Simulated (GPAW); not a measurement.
# GeCl2 (2H monolayer): G0W0 on several meshes in GPAW

Wanted: mesh dependence and cost of G0W0 for GeCl2 (2H monolayer).

Method: PBE and many-body steps on it, plane waves, in GPAW 26.7.0.

This is a report of a sequence of runs, with most program output left out.

## 1. Set-up

The cell holds 3 atoms: 1 Ge and 2 Cl. Its edges and angles: a = 3.778 Å, b = 3.778 Å, c = 13.800 Å, α = 90.0°, β = 90.0°, γ = 120.0°. Vacuum lies along c.

Structure file:

```cif
data_structure
_symmetry_space_group_name_H-M 'P 1'
_symmetry_Int_Tables_number 1
_cell_length_a 3.7776
_cell_length_b 3.7776
_cell_length_c 13.8000
_cell_angle_alpha 90.000
_cell_angle_beta 90.000
_cell_angle_gamma 120.000
_cell_volume 170.54
loop_
_atom_site_label
_atom_site_type_symbol
_atom_site_fract_x
_atom_site_fract_y
_atom_site_fract_z
_atom_site_occupancy
Ge1 Ge 0.33333 0.66667 0.50000 1
Cl2 Cl 0.66667 0.33333 0.61877 1
Cl3 Cl 0.66667 0.33333 0.38123 1
```

The structure was relaxed with PBE. The runs that relaxed it are not among those shown.

## 2. Empty states on the mesh, 9×9×1 mesh, 287 bands

This step: GPAW 26.7.0; DFT, PBE, plane waves, PAW.

The sums over transitions need many empty states on a uniform mesh; this step solves for them.

Input file run.py:

```python
import json
import numpy as np
from gpaw.mpi import world
from gpaw import GPAW

calc = GPAW('gs.gpw').fixed_density(kpts={'size': (9, 9, 1), 'gamma': True},
    parallel={'domain': 1, 'band': 1},
    txt='nscf.txt')
calc.diagonalize_full_hamiltonian(nbands=287)
calc.write('full.gpw', mode='all')
res = {}
kpts = calc.get_ibz_k_points()
res['kpts'] = kpts
res['eigenvalues'] = [calc.get_eigenvalues(kpt=k) for k in range(len(kpts))]
res['n_electrons'] = calc.get_number_of_electrons()

if world.rank == 0:
    with open('result.json', 'w') as f:
        json.dump(res, f, default=lambda x: x.tolist())
```

Launch:

```bash
mpirun -n 8 gpaw python run.py
```

The job ended after 93 s (8 MPI ranks of Intel Xeon Platinum 8375C at 2.90GHz (Ice Lake), shared host; peak memory 8.4 GiB; 12 min of CPU time).

Numbers from this step:

- gap: 3.016 eV
- k of the valence top: 0.2222, -0.1111, 0
- k of the conduction bottom: 0.3333, 0.3333, 0
- least direct gap: 3.115 eV
- k points computed: 12
- lowest point of the top converged band, above the valence top: 79.8702 eV

On this mesh the gap is 3.016 eV.

## 3. 9×9×1

Now the one-shot GW correction: screening in the RPA, then the self-energy of the levels asked for.

This step: G0W0 on PBE, plane waves, PAW.

Input file run.py:

```python
import json
import numpy as np
from gpaw.mpi import world
from gpaw.response.g0w0 import G0W0

gw = G0W0('full.gpw',
    filename='gw',
    kpts=[0, 2, 6],
    bands=(7, 11),
    ecut=48,
    nbands=128,
    truncation='2D',
    integrate_gamma='sphere',
    q0_correction=True,
    frequencies={'type': 'nonlinear', 'domega0': 0.15, 'omega2': 15.0},
    eta=0.1,
    nblocksmax=True)
gw.calculate()
res = {mode: {k: v for k, v in r.items() if k != 'sigma_eskwn'}
       for mode, r in gw.all_results.items()}

if world.rank == 0:
    with open('result.json', 'w') as f:
        json.dump(res, f, default=lambda x: x.tolist())
```

Launch:

```bash
mpirun -n 8 gpaw python run.py
```

The job ended after 3.1 min (8 MPI ranks; peak memory 3.1 GiB; 25 min of CPU time).

Numbers from this step:

```
G0W0 gap on the points computed              : 4.760 eV
least direct G0W0 gap on the computed points : 4.894 eV
Z at the valence top                         : 0.7562
Z at the conduction bottom                   : 0.7719
starting gap on the mesh                     : 3.016 eV
k of the valence top                         : 0.2222, -0.1111, 0
k of the conduction bottom                   : 0.3333, 0.3333, 0
```

The gap on the mesh goes from 3.02 eV to 4.76 eV, a correction of +1.74 eV.

## 4. Empty states on the mesh, 6×6×1 mesh, 138 bands

This step: DFT, PBE, plane waves, PAW.

Input file run.py:

```python
import json
import numpy as np
from gpaw.mpi import world
from gpaw import GPAW

calc = GPAW('gs.gpw').fixed_density(kpts={'size': (6, 6, 1), 'gamma': True},
    nbands=161,
    convergence={'bands': 138},
    txt='nscf.txt')
calc.write('full.gpw', mode='all')
res = {}
kpts = calc.get_ibz_k_points()
res['kpts'] = kpts
res['eigenvalues'] = [calc.get_eigenvalues(kpt=k) for k in range(len(kpts))]
res['n_electrons'] = calc.get_number_of_electrons()

if world.rank == 0:
    with open('result.json', 'w') as f:
        json.dump(res, f, default=lambda x: x.tolist())
```

Launch:

```bash
mpirun -n 8 gpaw python run.py
```

Elapsed: 27 s, on 8 MPI ranks; peak memory 1.5 GiB; 3.5 min of CPU time.

This step gave:

* gap: 2.977 eV
* k of the valence top: 0.3333, -0.1667, 0
* k of the conduction bottom: 0.5, 0.5, 0
* least direct gap: 3.115 eV
* k points computed: 7
* lowest point of the top converged band, above the valence top: 47.44 eV

On this mesh the gap is 2.977 eV.

## 5. 6×6×1

This step: G0W0 on PBE, plane waves, PAW.

Input file run.py:

```python
import json
import numpy as np
from gpaw.mpi import world
from gpaw.response.g0w0 import G0W0

gw = G0W0('full.gpw',
    filename='gw',
    kpts=[0, 2, 4, 6],
    bands=(7, 11),
    ecut=48,
    nbands=128,
    truncation='2D',
    integrate_gamma='sphere',
    q0_correction=True,
    frequencies={'type': 'nonlinear', 'domega0': 0.15, 'omega2': 15.0},
    eta=0.1,
    nblocksmax=True)
gw.calculate()
res = {mode: {k: v for k, v in r.items() if k != 'sigma_eskwn'}
       for mode, r in gw.all_results.items()}

if world.rank == 0:
    with open('result.json', 'w') as f:
        json.dump(res, f, default=lambda x: x.tolist())
```

Launch:

```bash
mpirun -n 8 gpaw python run.py
```

The job ended after 63 s (8 MPI ranks; peak memory 2.5 GiB; 8.4 min of CPU time).

This step gave:

- G0W0 gap on the mesh: 4.645 eV
- least direct G0W0 gap on the computed points: 4.931 eV
- Z at the valence top: 0.7584
- Z at the conduction bottom: 0.7858
- starting gap on the mesh: 2.977 eV
- k of the valence top: 0.3333, -0.1667, 0
- k of the conduction bottom: 0.5, 0.5, 0

Against G0W0 in GPAW (9×9×1 mesh, 128 bands, screening to 48 eV, full frequency, Hilbert transform), the gap moves by −0.115 eV.

## 6. The runs together

Times are wall times on 8 MPI ranks of Intel Xeon Platinum 8375C at 2.90GHz (Ice Lake), shared host, good to a factor of about two.

```csv
run,mesh,bands,screening cutoff (eV),DFT gap (eV),gap on the mesh (eV),direct (eV),time
9×9×1,9×9×1,128,48,3.016,4.760,4.894,3.1 min
6×6×1,6×6×1,128,48,2.977,4.645,4.931,63 s
```

## 7. Summary of results

```json
{
 "9×9×1": "4.760 eV",
 "6×6×1": "4.645 eV",
 "known limits": "not at the basis limit; no spin-orbit coupling"
}
```

In words: 6×6×1: −0.115 eV against 9×9×1, −0.039 eV of it in the start. Bands and cutoff are finite, so the gap is not at the basis limit. The miss can reach some tenths of an eV and take either sign; the mesh is an error of its own. These stock PAW sets were not made for GW; the filled d or f shell of Ge lies in the frozen core, which bears on start and correction. The many-body steps are scalar-relativistic: spin-orbit coupling is not in them.

[Paths, hosts, dates, memory and timing lines, banners, echoed tables and standing remarks are left out of the program output.]

[Logs are printed without paths, hosts, clocks, repeated set-up lines and the standing remarks that a program may print on its own settings, such as how far it seeks lower states.]

[Runs of the session that timed out or met a known fault of the program may be left out.]

[Hosts, paths, dates, database ids (printed as entryN), source tags and the programs' standing remarks are cut or masked in the printed files.]
